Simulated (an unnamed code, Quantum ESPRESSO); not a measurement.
# The work function of Rh(111), 5 layers, one monolayer of Cu on top sites, level by level, part 3 of 8

How much energy does it take to lift an electron out of Rh(111), 5 layers, one monolayer of Cu on top sites, and how far do the settings matter?

Quantum ESPRESSO 7.5; plane-wave DFT, PBE, GBRV ultrasoft pseudopotentials; geometry and cross-check by the unnamed code with PAW datasets.

So far. Step 3 (Self-consistent run): More iterations help only where the error still falls; otherwise the mixing, the start or the set-up has to change. Step 4 (SCF with pw.x, with startingpot = atomic): The message is a late symptom: the SCF loop had diverged, with an estimated accuracy of 3.86e+04 Ry in its last cycle.

**5. Self-consistent run**

A plain periodic run, loosely converged, makes a sound starting density. Its levels are not used.

Input file esm.pre.in:

```
&control
  prefix = 'esm.pre'
  outdir = './out'
  pseudo_dir = './pseudo'
  calculation = 'scf'
  tprnfor = .true.
/
&system
  ibrav = 0
  nat = 6
  ntyp = 2
  ecutwfc = 40
  ecutrho = 200
  occupations = 'smearing'
  smearing = 'mv'
  degauss = 0.02
/
&electrons
  conv_thr = 1e-05
  mixing_beta = 0.4
  electron_maxstep = 120
  mixing_mode = 'local-TF'
/
ATOMIC_SPECIES
  Rh  102.9055  rh_pbe_v1.4.uspp.F.UPF
  Cu  63.5460  cu_pbe_v1.2.uspp.F.UPF
CELL_PARAMETERS angstrom
  2.68700576847903 -0.00000000002887 0.00000000000000
  1.34350288426451 2.32701525560373 0.00000000000000
  0.00000000000000 0.00000000000000 27.77572409170000
ATOMIC_POSITIONS crystal
  Rh  0.666666666667 0.666666666667 -0.203193529414
  Rh  0.000000000000 0.000000000000 -0.124206172814
  Rh  0.333333333333 0.333333333333 -0.045218816214
  Rh  0.666666666667 0.666666666667 0.035115330321
  Rh  0.000000000000 0.000000000000 0.113697901234
  Cu  -0.000000000000 0.000000000000 0.203193529414
K_POINTS automatic
  12 12 1 0 0 0
```

The run is started by

```bash
$ OMP_NUM_THREADS=1 mpirun -n 4 pw.x -nk 4 -in esm.pre.in > esm.pre.out
```

Output:

```text
[banner, memory and clock lines left out]
Program PWSCF v.7.5 starts
[citation notice left out]

[...]
Message from routine setup:
[...]
bravais-lattice index     =            0
     lattice parameter (alat)  =       5.0777  a.u.
     unit-cell volume          =    1172.0060 (a.u.)^3
     number of atoms/cell      =            6
     number of atomic types    =            2
     number of electrons       =        94.00
     number of Kohn-Sham states=           56
     kinetic-energy cutoff     =      40.0000  Ry
     charge density cutoff     =     200.0000  Ry
     scf convergence threshold =      1.0E-05
     mixing beta               =       0.4000
     number of iterations used =            8  local-TF  mixing
     Exchange-correlation= SLA  PW   PBE  PBE
                           (   1   4   3   4   0   0   0)

[...]
PseudoPot. # 1 for Rh read from file:
     ./pseudo/rh_pbe_v1.4.uspp.F.UPF
     Pseudo is Ultrasoft + core correction, Zval = 15.0
     Generated by new atomic code, or converted to UPF format
     Using radial grid of  969 points,  7 beta functions with:
                l(1) =   0
                l(2) =   0
                l(3) =   1
                l(4) =   1
                l(5) =   2
                l(6) =   2
                l(7) =   2
     Q(r) pseudized with  8 coefficients,  rinner =    1.200   1.200   1.200
                                                       1.200   1.200

     PseudoPot. # 2 for Cu read from file:
     ./pseudo/cu_pbe_v1.2.uspp.F.UPF
     Pseudo is Ultrasoft + core correction, Zval = 19.0
     Generated by new atomic code, or converted to UPF format
     Using radial grid of  867 points,  6 beta functions with:
                l(1) =   0
                l(2) =   0
                l(3) =   1
                l(4) =   1
                l(5) =   2
                l(6) =   2
     Q(r) pseudized with  8 coefficients,  rinner =    1.150   1.150   1.150
                                                       1.150   1.150

     atomic species   valence    mass     pseudopotential
     Rh               15.00   102.90550     Rh( 1.00)
     Cu               19.00    63.54600     Cu( 1.00)

      6 Sym. Ops. (no inversion) found

[...]
number of k points=    19  Marzari-Vanderbilt smearing, width (Ry)=  0.0200
[...]
Dense  grid:    56109 G-vectors     FFT dimensions: (  24,  24, 240)

     Smooth grid:    39961 G-vectors     FFT dimensions: (  24,  24, 216)

     Initial potential from superposition of free atoms

     starting charge      90.4995, renormalised to      94.0000

     negative rho (up, down):  2.974E-01 0.000E+00
     Starting wfcs are   73 randomized atomic wfcs

     Self-consistent Calculation

     iteration #  1     ecut=    40.00 Ry     beta= 0.40
     Davidson diagonalization with overlap
     ethr =  1.00E-02,  avg # of iterations =  9.8

     negative rho (up, down):  5.984E-01 0.000E+00

     total energy              =   -1236.48426367 Ry
     estimated scf accuracy    <    3042.88769730 Ry

     iteration #  2     ecut=    40.00 Ry     beta= 0.40
[...]
negative rho (up, down):  7.950E-01 0.000E+00

[...]
total energy              =   -1258.72503521 Ry
     estimated scf accuracy    <     323.38384338 Ry

     iteration #  3     ecut=    40.00 Ry     beta= 0.40
[...]
negative rho (up, down):  7.540E-01 0.000E+00

[...]
total energy              =   -1260.33800918 Ry
     estimated scf accuracy    <      30.45811190 Ry

     iteration #  4     ecut=    40.00 Ry     beta= 0.40
[...]
negative rho (up, down):  6.603E-01 0.000E+00

[...]
total energy              =   -1260.41201304 Ry
     estimated scf accuracy    <       5.12232352 Ry

     iteration #  5     ecut=    40.00 Ry     beta= 0.40
[...]
negative rho (up, down):  5.413E-01 0.000E+00

[...]
total energy              =   -1260.49499725 Ry
     estimated scf accuracy    <       2.53358591 Ry

     iteration #  6     ecut=    40.00 Ry     beta= 0.40
[...]
negative rho (up, down):  5.325E-01 0.000E+00

[...]
total energy              =   -1260.66340415 Ry
     estimated scf accuracy    <       3.73125390 Ry

[...]
iteration # 27     ecut=    40.00 Ry     beta= 0.40
[...]
negative rho (up, down):  3.047E-01 0.000E+00

[...]
total energy              =   -1259.64823347 Ry
     estimated scf accuracy    <       0.00005107 Ry

     iteration # 28     ecut=    40.00 Ry     beta= 0.40
[...]
negative rho (up, down):  3.031E-01 0.000E+00

[...]
total energy              =   -1259.64820452 Ry
     estimated scf accuracy    <       0.00002685 Ry

     iteration # 29     ecut=    40.00 Ry     beta= 0.40
[...]
negative rho (up, down):  3.026E-01 0.000E+00

[...]
total energy              =   -1259.64819844 Ry
     estimated scf accuracy    <       0.00001684 Ry

     iteration # 30     ecut=    40.00 Ry     beta= 0.40
[...]
negative rho (up, down):  3.025E-01 0.000E+00

[...]
End of self-consistent calculation

          k = 0.0000 0.0000 0.0000 (  4977 PWs)   bands (ev):

  -104.9839 -62.4122 -62.3476 -62.3476 -40.0823 -39.8901 -39.6087 -39.5220
   -39.5220 -39.5025 -39.5025 -39.4284 -39.4284 -39.2944 -39.1795 -39.1795
   -39.1693 -39.1016 -39.1016  -0.6869   0.0366   0.7542   0.9416   1.2706
     1.6758   3.5124   3.7377   3.9148   3.9148   3.9486   4.0592   4.0592
     4.1143   4.1143   4.4345   4.4345   4.5357   4.5357   4.7091   4.7774
     4.7774   5.2885   5.2885   5.7737   5.9562   5.9562   6.0567   6.0567
     6.5001   6.5001   6.9543   7.0803   7.0803   7.4234   7.4234   7.7578

          k = 0.0000 0.0962 0.0000 (  4925 PWs)   bands (ev):

  -104.9836 -62.4118 -62.3506 -62.3484 -40.0696 -39.8856 -39.6246 -39.5578
   -39.5326 -39.5281 -39.5120 -39.4666 -39.4361 -39.2914 -39.2159 -39.1883
   -39.1668 -39.1379 -39.1105  -0.4444   0.2661   0.9733   1.1480   1.4891
     1.8590   3.4457   3.5670   3.7617   3.8281   4.0218   4.0815   4.0882
     4.1854   4.2942   4.3731   4.4199   4.5849   4.5859   4.7043   4.7376
     4.8432   5.1192   5.2725   5.3234   5.7612   5.7767   6.1022   6.1162
     6.3537   6.5105   6.5964   7.0730   7.0871   7.4381   8.0777   9.0076

[...]
the Fermi energy is     6.9585 ev

!    total energy              =   -1259.64819979 Ry
     estimated scf accuracy    <       0.00000057 Ry
     smearing contrib. (-TS)   =      -0.00049651 Ry
     internal energy E=F+TS    =   -1259.64770328 Ry

     The total energy is F=E-TS. E is the sum of the following terms:
     one-electron contribution =  -11699.19614645 Ry
     hartree contribution      =    5883.94566519 Ry
     xc contribution           =    -188.37794165 Ry
     ewald contribution        =    4743.98071964 Ry

     convergence has been achieved in  30 iterations

     negative rho (up, down):  3.025E-01 0.000E+00

     Forces acting on atoms (cartesian axes, Ry/au):

     atom    1 type  1   force =     0.00000000    0.00000000    0.00145487
     atom    2 type  1   force =     0.00000000    0.00000000   -0.00545159
     atom    3 type  1   force =     0.00000000    0.00000000    0.00315414
     atom    4 type  1   force =     0.00000000    0.00000000    0.00020623
     atom    5 type  1   force =    -0.00000000   -0.00000000   -0.00031437
     atom    6 type  2   force =     0.00000000    0.00000000    0.00095072

     Total force =     0.006544     Total SCF correction =     0.004858
     SCF correction compared to forces is large: reduce conv_thr to get better values

[...]
```

Read from the output:

| Quantity | Value |
| --- | --- |
| free energy | -17138.3868 eV |
| Fermi energy | 6.958 eV |

**6. Self-consistent run: open boundaries by the effective screening medium**

The run with open boundaries is repeated, now from the density of the periodic run.

Open boundaries by another road: assume_isolated = 'esm' with bc1, the slab centred on z = 0.

esm.in, as its differences from the input of step 5:

```diff
@@ -1,3 +1,3 @@
 &control
-  prefix = 'esm.pre'
+  prefix = 'esm'
   outdir = './out'
@@ -16,5 +16,7 @@
   degauss = 0.02
+  assume_isolated = 'esm'
+  esm_bc = 'bc1'
 /
 &electrons
-  conv_thr = 1e-05
+  conv_thr = 1e-07
   mixing_beta = 0.4
@@ -22,2 +24,3 @@
   mixing_mode = 'local-TF'
+  startingpot = 'file'
 /
```

The run is started by

```bash
$ cp -r out/esm.pre.save out/esm.save
$ OMP_NUM_THREADS=1 mpirun -n 4 pw.x -nk 4 -in esm.in > esm.out
```

Output:

```text
[banner, memory and clock lines left out]
Program PWSCF v.7.5 starts
[citation notice left out]

[...]
Message from routine setup:
[...]
bravais-lattice index     =            0
     lattice parameter (alat)  =       5.0777  a.u.
     unit-cell volume          =    1172.0060 (a.u.)^3
     number of atoms/cell      =            6
     number of atomic types    =            2
     number of electrons       =        94.00
     number of Kohn-Sham states=           56
     kinetic-energy cutoff     =      40.0000  Ry
     charge density cutoff     =     200.0000  Ry
     scf convergence threshold =      1.0E-07
     mixing beta               =       0.4000
     number of iterations used =            8  local-TF  mixing
     Exchange-correlation= SLA  PW   PBE  PBE
                           (   1   4   3   4   0   0   0)

     Effective Screening Medium Method
     Boundary Conditions: Vacuum-Slab-Vacuum
     total charge in unit cell        =   0.0000
     grid points for fit at edges     =        4

[...]
PseudoPot. # 1 for Rh read from file:
     ./pseudo/rh_pbe_v1.4.uspp.F.UPF
     Pseudo is Ultrasoft + core correction, Zval = 15.0
     Generated by new atomic code, or converted to UPF format
     Using radial grid of  969 points,  7 beta functions with:
                l(1) =   0
                l(2) =   0
                l(3) =   1
                l(4) =   1
                l(5) =   2
                l(6) =   2
                l(7) =   2
     Q(r) pseudized with  8 coefficients,  rinner =    1.200   1.200   1.200
                                                       1.200   1.200

     PseudoPot. # 2 for Cu read from file:
     ./pseudo/cu_pbe_v1.2.uspp.F.UPF
     Pseudo is Ultrasoft + core correction, Zval = 19.0
     Generated by new atomic code, or converted to UPF format
     Using radial grid of  867 points,  6 beta functions with:
                l(1) =   0
                l(2) =   0
                l(3) =   1
                l(4) =   1
                l(5) =   2
                l(6) =   2
     Q(r) pseudized with  8 coefficients,  rinner =    1.150   1.150   1.150
                                                       1.150   1.150

     atomic species   valence    mass     pseudopotential
     Rh               15.00   102.90550     Rh( 1.00)
     Cu               19.00    63.54600     Cu( 1.00)

      6 Sym. Ops. (no inversion) found

[...]
number of k points=    19  Marzari-Vanderbilt smearing, width (Ry)=  0.0200
[...]
Dense  grid:    56109 G-vectors     FFT dimensions: (  24,  24, 240)

     Smooth grid:    39961 G-vectors     FFT dimensions: (  24,  24, 216)

     The initial density is read from file :
     ./out/esm.save/charge-density

     negative rho (up, down):  3.025E-01 0.000E+00
     Starting wfcs are   73 randomized atomic wfcs

     Self-consistent Calculation

     iteration #  1     ecut=    40.00 Ry     beta= 0.40
     Davidson diagonalization with overlap
     c_bands:  3 eigenvalues not converged
     c_bands:  4 eigenvalues not converged
     c_bands:  1 eigenvalues not converged
     c_bands:  1 eigenvalues not converged
     ethr =  1.00E-05,  avg # of iterations = 35.6

     negative rho (up, down):  3.026E-01 0.000E+00

     total energy              =   -1259.62578610 Ry
     estimated scf accuracy    <       1.95894702 Ry

     iteration #  2     ecut=    40.00 Ry     beta= 0.40
[...]
negative rho (up, down):  3.027E-01 0.000E+00

[...]
total energy              =   -1259.63948308 Ry
     estimated scf accuracy    <       1.22215077 Ry

     iteration #  3     ecut=    40.00 Ry     beta= 0.40
[...]
negative rho (up, down):  3.028E-01 0.000E+00

[...]
total energy              =   -1259.64735687 Ry
     estimated scf accuracy    <       0.04549816 Ry

     iteration #  4     ecut=    40.00 Ry     beta= 0.40
[...]
negative rho (up, down):  3.028E-01 0.000E+00

[...]
total energy              =   -1259.64773363 Ry
     estimated scf accuracy    <       0.00299795 Ry

     iteration #  5     ecut=    40.00 Ry     beta= 0.40
[...]
c_bands:  1 eigenvalues not converged
[...]
negative rho (up, down):  3.028E-01 0.000E+00

[...]
total energy              =   -1259.64786001 Ry
     estimated scf accuracy    <       0.00086663 Ry

     iteration #  6     ecut=    40.00 Ry     beta= 0.40
[...]
negative rho (up, down):  3.027E-01 0.000E+00

[...]
total energy              =   -1259.64800704 Ry
     estimated scf accuracy    <       0.00142545 Ry

[...]
iteration # 19     ecut=    40.00 Ry     beta= 0.40
[...]
negative rho (up, down):  3.024E-01 0.000E+00

[...]
total energy              =   -1259.64818524 Ry
     estimated scf accuracy    <       0.00000119 Ry

     iteration # 20     ecut=    40.00 Ry     beta= 0.40
[...]
negative rho (up, down):  3.025E-01 0.000E+00

[...]
total energy              =   -1259.64818368 Ry
     estimated scf accuracy    <       0.00000037 Ry

     iteration # 21     ecut=    40.00 Ry     beta= 0.40
[...]
negative rho (up, down):  3.025E-01 0.000E+00

[...]
total energy              =   -1259.64818329 Ry
     estimated scf accuracy    <       0.00000034 Ry

     iteration # 22     ecut=    40.00 Ry     beta= 0.40
[...]
negative rho (up, down):  3.025E-01 0.000E+00

[...]
End of self-consistent calculation

          k = 0.0000 0.0000 0.0000 (  4977 PWs)   bands (ev):

  -116.8123 -74.2404 -74.1760 -74.1760 -51.9109 -51.7187 -51.4374 -51.3510
   -51.3510 -51.3311 -51.3311 -51.2572 -51.2572 -51.1231 -51.0080 -51.0080
   -50.9980 -50.9305 -50.9305 -12.5152 -11.7916 -11.0742 -10.8869 -10.5572
   -10.1531  -8.3161  -8.0908  -7.9138  -7.9138  -7.8795  -7.7694  -7.7694
    -7.7143  -7.7143  -7.3940  -7.3940  -7.2927  -7.2927  -7.1188  -7.0509
    -7.0509  -6.5398  -6.5398  -6.0557  -5.8724  -5.8724  -5.7718  -5.7718
    -5.3284  -5.3284  -4.8775  -4.7482  -4.7482  -4.4052  -4.4052  -4.0639

          k = 0.0000 0.0962 0.0000 (  4925 PWs)   bands (ev):

  -116.8120 -74.2401 -74.1790 -74.1767 -51.8982 -51.7142 -51.4534 -51.3866
   -51.3615 -51.3568 -51.3407 -51.2954 -51.2649 -51.1201 -51.0444 -51.0168
   -50.9956 -50.9668 -50.9394 -12.2728 -11.5622 -10.8550 -10.6805 -10.3387
    -9.9699  -8.3828  -8.2614  -8.0669  -8.0003  -7.8067  -7.7470  -7.7404
    -7.6432  -7.5344  -7.4551  -7.4086  -7.2433  -7.2427  -7.1241  -7.0906
    -6.9850  -6.7098  -6.5559  -6.5048  -6.0673  -6.0519  -5.7263  -5.7122
    -5.4728  -5.3180  -5.2344  -4.7561  -4.7414  -4.3904  -3.7504  -2.8172

[...]
the Fermi energy is    -4.8701 ev

!    total energy              =   -1259.64817217 Ry
     estimated scf accuracy    <       0.00000006 Ry
     smearing contrib. (-TS)   =      -0.00049504 Ry
     internal energy E=F+TS    =   -1259.64767713 Ry

     The total energy is F=E-TS. E is the sum of the following terms:
     one-electron contribution =   42300.84205126 Ry
     hartree contribution      =  -21156.93477157 Ry
     xc contribution           =    -188.37802579 Ry
     ewald contribution        =  -22215.17693103 Ry

     convergence has been achieved in  22 iterations

     negative rho (up, down):  3.025E-01 0.000E+00

     Forces acting on atoms (cartesian axes, Ry/au):

     atom    1 type  1   force =     0.00000000    0.00000000    0.00155120
     atom    2 type  1   force =     0.00000000    0.00000000   -0.00542883
     atom    3 type  1   force =     0.00000000    0.00000000    0.00332558
     atom    4 type  1   force =     0.00000000    0.00000000    0.00030859
     atom    5 type  1   force =     0.00000000    0.00000000   -0.00049252
     atom    6 type  2   force =    -0.00000000   -0.00000000    0.00063125

     Total force =     0.006609     Total SCF correction =     0.001228
     SCF correction compared to forces is large: reduce conv_thr to get better values

[...]
```

Numbers from this step:

| Quantity | Value |
| --- | --- |
| free energy | -17138.3865 eV |
| Fermi energy | -4.870 eV |
| vacuum line at the lower end of the cell, over the Fermi level | 5.163 eV |
| vacuum line at the upper end of the cell, over the Fermi level | 4.578 eV |

The potential energy, planar mean oscillates, so the rows of the table below give means over windows of 2.2 Å about each position, cut where the curve ends. Its maxima inside the range that stand out by 2 % of the span (Å: eV): -4.5: -0.659, -2.3: -0.864, -0.1: -0.501, 2.1: -0.801, 4.5: 2.13. Its minima: -5.7: -18.9, -3.5: -19.2, -1.3: -19.1, 0.9: -19.1, 3.1: -19.0, 5.7: -21.3.

Electrostatic potential energy of an electron; zero at the Fermi level. Potential energy, planar mean against z; means over each step:

```
 z (Å)  potential energy, planar mean (eV)
-12.79                                5.16
-10.59                                5.16
 -8.39                                5.03
 -6.19                               -7.65
 -3.99                               -9.90
 -1.79                               -9.97
  0.41                               -9.76
  2.61                               -9.88
  4.81                               -6.65
  7.01                               0.905
  9.21                                4.56
 11.41                                4.58
 13.61                                4.58
```

The vacuum levels are read from the outermost 0.7 Å of the cell on either side.

The run needed 22 iterations to bring the estimated error under 1e-07 Ry; the largest force on any atom, held or free, is 0.14 eV/Å.

(Part 3 of 8 ends here.)

[Logs are printed without paths, hosts, clocks, repeated set-up lines and the standing remarks that a program may print on its own settings, such as how far it seeks lower states.]

[Hosts, paths, dates, database ids (printed as entryN), source tags and the programs' standing remarks are cut or masked in the printed files.]

[Maps of the electrostatic potential energy from the unnamed code leave out the sawtooth potential of an applied field or a dipole correction, so their vacuum need not be flat; planar profiles and work functions include it.]
